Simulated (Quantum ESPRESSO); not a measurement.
# Band extrema and thermoelectric coefficients of GaSb, part 2 of 6

How do electrons and holes move in GaSb? Find the band edges, their curvature and the transport coefficients against doping.

Quantum ESPRESSO 7.5; DFT PBEsol, scalar-relativistic, plane waves, GBRV ultrasoft pseudopotentials.

So far. Step 2 (A first look on a coarse mesh): The cell starts near rest (0.3 GPa), and the mesh shows no gap.

## 3. Relaxing the structure

Band edges move by tens of meV for each per cent of volume, so cell and ions are relaxed before anything is read from the bands.

Input file relax.in:

```
&control
   calculation = 'vc-relax'
   prefix = 'x'
   outdir = './tmp'
   pseudo_dir = './pseudo'
   tprnfor = .true.
   tstress = .true.
   forc_conv_thr = 2.0d-05
   etot_conv_thr = 1.0d-07
   nstep = 40
/
&system
   ibrav = 0
   nat = 2
   ntyp = 2
   ecutwfc = 45.0
   ecutrho = 270.0
   occupations = 'smearing'
   smearing = 'mv'
   degauss = 0.02
/
&electrons
   conv_thr = 1.0d-11
   mixing_beta = 0.7
   electron_maxstep = 100
/
&ions
/
&cell
   press_conv_thr = 0.1
/
ATOMIC_SPECIES
 Sb    121.7600  Sb.upf
 Ga     69.7230  Ga.upf
CELL_PARAMETERS angstrom
     0.000000000    3.048000000    3.048000000
     3.048000000    0.000000000    3.048000000
     3.048000000    3.048000000    0.000000000
ATOMIC_POSITIONS crystal
 Sb     0.000000000   0.000000000   0.000000000
 Ga     0.250000000   0.250000000   0.250000000
K_POINTS automatic
 10 10 10 0 0 0
```

Started as:

```sh
> OMP_NUM_THREADS=1 mpirun -n 4 pw.x -nk 4 -in relax.in > relax.out
```

What it wrote:

```text
[banner, memory and clock lines left out]
Program PWSCF v.7.5

     Message from routine setup:
     using ibrav=0 with symmetry is DISCOURAGED, use correct ibrav instead

     G-vector sticks info

     bravais-lattice index     =            0
     lattice parameter (alat)  =       8.1457  a.u.
     unit-cell volume          =     382.1831 (a.u.)^3
     number of atoms/cell      =            2
     number of atomic types    =            2
     number of electrons       =        34.00
     number of Kohn-Sham states=           21
     kinetic-energy cutoff     =      45.0000  Ry
     charge density cutoff     =     270.0000  Ry
     scf convergence threshold =      1.0E-11
     mixing beta               =       0.7000
     number of iterations used =            8  plain     mixing
     energy convergence thresh.=      1.0E-07
     force convergence thresh. =      2.0E-05
     press convergence thresh. =      1.0E-01
     Exchange-correlation= SLA  PW   PSX  PSC
                           (   1   4  10   8   0   0   0)
     nstep                     =           40

     celldm(1)=   8.145708  celldm(2)=   0.000000  celldm(3)=   0.000000
     celldm(4)=   0.000000  celldm(5)=   0.000000  celldm(6)=   0.000000

     crystal axes: (cart. coord. in units of alat)
               a(1) = (   0.000000   0.707107   0.707107 )
               a(2) = (   0.707107   0.000000   0.707107 )
               a(3) = (   0.707107   0.707107   0.000000 )

     reciprocal axes: (cart. coord. in units 2 pi/alat)
               b(1) = ( -0.707107  0.707107  0.707107 )
               b(2) = (  0.707107 -0.707107  0.707107 )
               b(3) = (  0.707107  0.707107 -0.707107 )

     PseudoPot. # 1 for Sb read from file:
     ./pseudo/Sb.upf
     Pseudo is Ultrasoft + core correction, Zval = 15.0
     Using radial grid of  891 points,  6 beta functions with:
                l(1) =   0
                l(2) =   0
                l(3) =   1
                l(4) =   1
                l(5) =   2
                l(6) =   2
     Q(r) pseudized with  8 coefficients,  rinner =    1.350   1.350   1.350
                                                       1.350   1.350

     PseudoPot. # 2 for Ga read from file:
     ./pseudo/Ga.upf
     Pseudo is Ultrasoft + core correction, Zval = 19.0
     Using radial grid of  871 points,  6 beta functions with:
                l(1) =   0
                l(2) =   0
                l(3) =   1
                l(4) =   1
                l(5) =   2
                l(6) =   2
     Q(r) pseudized with  8 coefficients,  rinner =    1.250   1.250   1.250
                                                       1.250   1.250

     atomic species   valence    mass     pseudopotential
     Sb               15.00   121.76000     Sb( 1.00)
     Ga               19.00    69.72300     Ga( 1.00)

     24 Sym. Ops. (no inversion) found

   Cartesian axes

     site n.     atom                  positions (alat units)
         1        Sb     tau(   1) = (   0.0000000   0.0000000   0.0000000  )
         2        Ga     tau(   2) = (   0.3535534   0.3535534   0.3535534  )

     number of k points=    47  Marzari-Vanderbilt smearing, width (Ry)=  0.0200
                       cart. coord. in units 2pi/alat
        k(    1) = (   0.0000000   0.0000000   0.0000000), wk =   0.0020000
        k(    2) = (   0.0707107   0.0707107  -0.0707107), wk =   0.0160000
        k(    3) = (   0.1414214   0.1414214  -0.1414214), wk =   0.0160000
        k(    4) = (   0.2121320   0.2121320  -0.2121320), wk =   0.0160000
        k(    5) = (   0.2828427   0.2828427  -0.2828427), wk =   0.0160000
        k(    6) = (  -0.3535534  -0.3535534   0.3535534), wk =   0.0080000
        k(    7) = (   0.1414214  -0.0000000   0.0000000), wk =   0.0120000
        k(    8) = (   0.2121320   0.0707107  -0.0707107), wk =   0.0480000
        k(    9) = (   0.2828427   0.1414214  -0.1414214), wk =   0.0480000
        k(   10) = (   0.3535534   0.2121320  -0.2121320), wk =   0.0480000
        k(   11) = (  -0.2828427  -0.4242641   0.4242641), wk =   0.0480000
        k(   12) = (  -0.2121320  -0.3535534   0.3535534), wk =   0.0480000
        k(   13) = (  -0.1414214  -0.2828427   0.2828427), wk =   0.0480000
        k(   14) = (  -0.0707107  -0.2121320   0.2121320), wk =   0.0480000
        k(   15) = (   0.0000000  -0.1414214   0.1414214), wk =   0.0240000
        k(   16) = (   0.2828427  -0.0000000   0.0000000), wk =   0.0120000
[...]
Dense  grid:    28643 G-vectors     FFT dimensions: (  45,  45,  45)

     Smooth grid:    15593 G-vectors     FFT dimensions: (  36,  36,  36)

     Check: negative core charge=   -0.000004

     Initial potential from superposition of free atoms

     starting charge      32.0000, renormalised to      34.0000
     Starting wfcs are   21 randomized atomic wfcs

     per-process dynamical memory:    47.4 Mb

     Self-consistent Calculation

     iteration #  1     ecut=    45.00 Ry     beta= 0.70
     Davidson diagonalization with overlap
     ethr =  1.00E-02,  avg # of iterations =  4.5
     Minimization algorithm failed to find Fermi energy: reverting to bisection
     Possible cause: smearing is larger than the electronic band-gap.

     total energy              =    -575.58661737 Ry
     estimated scf accuracy    <      32.20789836 Ry

     iteration #  2     ecut=    45.00 Ry     beta= 0.70
     Davidson diagonalization with overlap
     ethr =  1.00E-02,  avg # of iterations =  3.0

     total energy              =    -597.55071988 Ry
     estimated scf accuracy    <      38.84391655 Ry

     iteration #  3     ecut=    45.00 Ry     beta= 0.70
     Davidson diagonalization with overlap
     ethr =  1.00E-02,  avg # of iterations =  2.1

     total energy              =    -600.25771780 Ry
     estimated scf accuracy    <       4.64547117 Ry

     iteration #  4     ecut=    45.00 Ry     beta= 0.70
     Davidson diagonalization with overlap
     ethr =  1.00E-02,  avg # of iterations =  1.0

     total energy              =    -599.41177342 Ry
     estimated scf accuracy    <       1.89235274 Ry

     iteration #  5     ecut=    45.00 Ry     beta= 0.70
     Davidson diagonalization with overlap
     ethr =  5.57E-03,  avg # of iterations =  2.0

     total energy              =    -599.68883667 Ry
     estimated scf accuracy    <       0.12089773 Ry

     iteration #  6     ecut=    45.00 Ry     beta= 0.70
     Davidson diagonalization with overlap
     ethr =  3.56E-04,  avg # of iterations =  1.9

     total energy              =    -599.58813620 Ry
[...]
2        Ga     tau(   2) = (   0.3534836   0.3534836   0.3534836  )

     number of k points=    47  Marzari-Vanderbilt smearing, width (Ry)=  0.0200
                       cart. coord. in units 2pi/alat
[...]
k(   40) = (   0.0000000  -0.2828986   0.4243479), wk =   0.0480000
        k(   41) = (  -0.1414493  -0.5657971   0.7072464), wk =   0.0480000
        k(   42) = (  -0.0707246  -0.4950725   0.6365218), wk =   0.0960000
        k(   43) = (   0.0000000  -0.4243479   0.5657971), wk =   0.0480000
        k(   44) = (  -0.7072464   0.1414493  -0.0000000), wk =   0.0240000
        k(   45) = (  -0.1414493  -0.4243479   0.7072464), wk =   0.0480000
        k(   46) = (  -0.0707246  -0.3536232   0.6365218), wk =   0.0480000
        k(   47) = (  -0.7072464   0.2828986   0.0000000), wk =   0.0240000

     Dense  grid:    28643 G-vectors     FFT dimensions: (  45,  45,  45)

     Smooth grid:    15593 G-vectors     FFT dimensions: (  36,  36,  36)

     Check: negative core charge=   -0.000004

     Initial potential from superposition of free atoms

     starting charge      32.0000, renormalised to      34.0000
     Starting wfcs are   21 randomized atomic wfcs

     per-process dynamical memory:    53.4 Mb

     Self-consistent Calculation

[...]
total energy              =    -599.61173805 Ry
[...]
iteration # 10     ecut=    45.00 Ry     beta= 0.70
     Davidson diagonalization with overlap
     ethr =  1.23E-06,  avg # of iterations =  2.0

     total energy              =    -599.61183478 Ry
     estimated scf accuracy    <       0.00000085 Ry

     iteration # 11     ecut=    45.00 Ry     beta= 0.70
     Davidson diagonalization with overlap
     ethr =  2.50E-09,  avg # of iterations =  4.7

     total energy              =    -599.61183538 Ry
     estimated scf accuracy    <       0.00000077 Ry

     iteration # 12     ecut=    45.00 Ry     beta= 0.70
     Davidson diagonalization with overlap
     ethr =  2.27E-09,  avg # of iterations =  2.0

     total energy              =    -599.61183560 Ry
     estimated scf accuracy    <       0.00000002 Ry

     iteration # 13     ecut=    45.00 Ry     beta= 0.70
     Davidson diagonalization with overlap
     ethr =  6.07E-11,  avg # of iterations =  2.3

     total energy              =    -599.61183560 Ry
     estimated scf accuracy    <          3.6E-09 Ry

     iteration # 14     ecut=    45.00 Ry     beta= 0.70
     Davidson diagonalization with overlap
     ethr =  1.07E-11,  avg # of iterations =  2.1

     total energy              =    -599.61183560 Ry
     estimated scf accuracy    <          1.0E-10 Ry

     iteration # 15     ecut=    45.00 Ry     beta= 0.70
     Davidson diagonalization with overlap
     ethr =  3.09E-13,  avg # of iterations =  2.9

     total energy              =    -599.61183560 Ry
     estimated scf accuracy    <          1.2E-11 Ry

     iteration # 16     ecut=    45.00 Ry     beta= 0.70
     Davidson diagonalization with overlap
     ethr =  1.00E-13,  avg # of iterations =  2.0

     total energy              =    -599.61183560 Ry
     estimated scf accuracy    <          1.6E-13 Ry

     iteration # 17     ecut=    45.00 Ry     beta= 0.70
     Davidson diagonalization with overlap
     ethr =  1.00E-13,  avg # of iterations =  1.0

     End of self-consistent calculation

          k = 0.0000 0.0000 0.0000 (  1917 PWs)   bands (ev):

[...]
k = 0.3536 0.2122-0.2122 (  1951 PWs)   bands (ev):

[...]
k = 0.0000-0.1414 0.1414 (  1949 PWs)   bands (ev):

[...]
k = 0.2829 0.0000-0.0000 (  1980 PWs)   bands (ev):

[...]
k = 0.3536 0.0707-0.0707 (  1956 PWs)   bands (ev):

[...]
k = 0.4243 0.1414-0.1414 (  1960 PWs)   bands (ev):

[...]
k = 0.0000-0.2829 0.2829 (  1947 PWs)   bands (ev):

[...]
k = 0.4243-0.0000 0.0000 (  1960 PWs)   bands (ev):

[...]
k = 0.4951 0.0707-0.0707 (  1945 PWs)   bands (ev):

[...]
k = 0.5658 0.0000-0.0000 (  1968 PWs)   bands (ev):

[...]
k = 0.0000-0.5658 0.5658 (  1930 PWs)   bands (ev):

[...]
k =-0.7072 0.0000 0.0000 (  1964 PWs)   bands (ev):

[...]
k = 0.2829 0.1414 0.0000 (  1951 PWs)   bands (ev):

[...]
k = 0.3536 0.2122-0.0707 (  1945 PWs)   bands (ev):

[...]
k =-0.2122-0.3536 0.4951 (  1950 PWs)   bands (ev):

[...]
k = 0.4243 0.1414-0.0000 (  1950 PWs)   bands (ev):

[...]
k =-0.2122-0.4951 0.6365 (  1944 PWs)   bands (ev):

[...]
k =-0.1414-0.4243 0.5658 (  1940 PWs)   bands (ev):

[...]
k =-0.0707-0.3536 0.4951 (  1946 PWs)   bands (ev):

[...]
k = 0.0000-0.2829 0.4243 (  1954 PWs)   bands (ev):

[...]
6.6418  10.7751  11.8732  12.6161  14.2014

          k =-0.1414-0.5658 0.7072 (  1949 PWs)   bands (ev):

[...]
5.7059   9.8094  10.3953  14.4041  16.0279

          k =-0.0707-0.4951 0.6365 (  1938 PWs)   bands (ev):

[...]
5.6286  10.1291  11.3916  14.0347  15.3877

          k = 0.0000-0.4243 0.5658 (  1937 PWs)   bands (ev):

[...]
5.8587  10.3608  12.9568  13.7019  13.9062

          k =-0.7072 0.1414-0.0000 (  1948 PWs)   bands (ev):

   -86.1325 -86.1325 -86.1322 -20.4774 -20.4695 -20.4686 -20.4558 -20.4515
    -6.7520  -6.6796  -6.6783  -6.6636  -6.6502  -0.8076   1.4469   5.3287
     5.4195   9.8135  10.0691  15.7910  15.8506

          k =-0.1414-0.4243 0.7072 (  1944 PWs)   bands (ev):

   -86.1324 -86.1324 -86.1323 -20.4750 -20.4719 -20.4693 -20.4549 -20.4524
    -6.7454  -6.6859  -6.6820  -6.6587  -6.6523  -1.1087   1.8838   4.8091
     5.6716  11.3196  11.7879  12.4608  15.1253

          k =-0.0707-0.3536 0.6365 (  1938 PWs)   bands (ev):

   -86.1323 -86.1323 -86.1323 -20.4743 -20.4725 -20.4689 -20.4548 -20.4525
    -6.7464  -6.6857  -6.6811  -6.6581  -6.6531  -0.9015   1.6533   4.6850
     5.4703  11.5083  12.1411  13.1586  13.6337

          k =-0.7072 0.2829 0.0000 (  1934 PWs)   bands (ev):

   -86.1324 -86.1322 -86.1322 -20.4751 -20.4717 -20.4686 -20.4551 -20.4522
    -6.7483  -6.6841  -6.6798  -6.6595  -6.6525  -0.7815   1.5268   4.9104
     5.1158  11.3706  11.6278  13.6686  13.6698

     the Fermi energy is     8.3129 ev

!    total energy              =    -599.61183560 Ry
     estimated scf accuracy    <          4.6E-14 Ry
     smearing contrib. (-TS)   =       0.00021626 Ry
     internal energy E=F+TS    =    -599.61205187 Ry

     The total energy is F=E-TS. E is the sum of the following terms:
     one-electron contribution =    -496.38346989 Ry
     hartree contribution      =     261.31137350 Ry
     xc contribution           =     -91.57848037 Ry
     ewald contribution        =    -272.96147511 Ry

     convergence has been achieved in  17 iterations

     Forces acting on atoms (cartesian axes, Ry/au):

     atom    1 type  1   force =    -0.00000000   -0.00000000    0.00000000
     atom    2 type  2   force =    -0.00000000   -0.00000000   -0.00000000

     Total force =     0.000000     Total SCF correction =     0.000000

     Computing stress (Cartesian axis) and pressure

          total   stress  (Ry/bohr**3)                   (kbar)     P=       -0.02
  -0.00000014  -0.00000000  -0.00000000           -0.02       -0.00       -0.00
  -0.00000000  -0.00000014  -0.00000000           -0.00       -0.02       -0.00
  -0.00000000  -0.00000000  -0.00000014           -0.00       -0.00       -0.02

     XML data file, charge density, pseudopotentials, collected wavefunctions
```

Wall time 83 s (4 MPI ranks of Arm Neoverse N1, shared host); peak memory 0.09 GiB.

Little changed from the start: no atom moved by 0.005 Å and no cell edge by 0.1 %.

This step gave:

| Item | Value |
| --- | --- |
| free energy | -8158.1346 eV |
| energy per atom | -4079.0673 eV |
| volume per atom | 28.30 Å³ |
| pressure | -0.002 GPa |
| gap on the ground-state mesh | 0.06310 eV |

(Part 2 of 6 ends here.)

[Launcher and loader lines and one remark on files are left out of these logs.]

[Logs are printed without paths, hosts, clocks, repeated set-up lines and the standing remarks that a program may print on its own settings, such as how far it seeks lower states.]

[Hosts, paths, dates, database ids (printed as entryN), source tags and the programs' standing remarks are cut or masked in the printed files.]
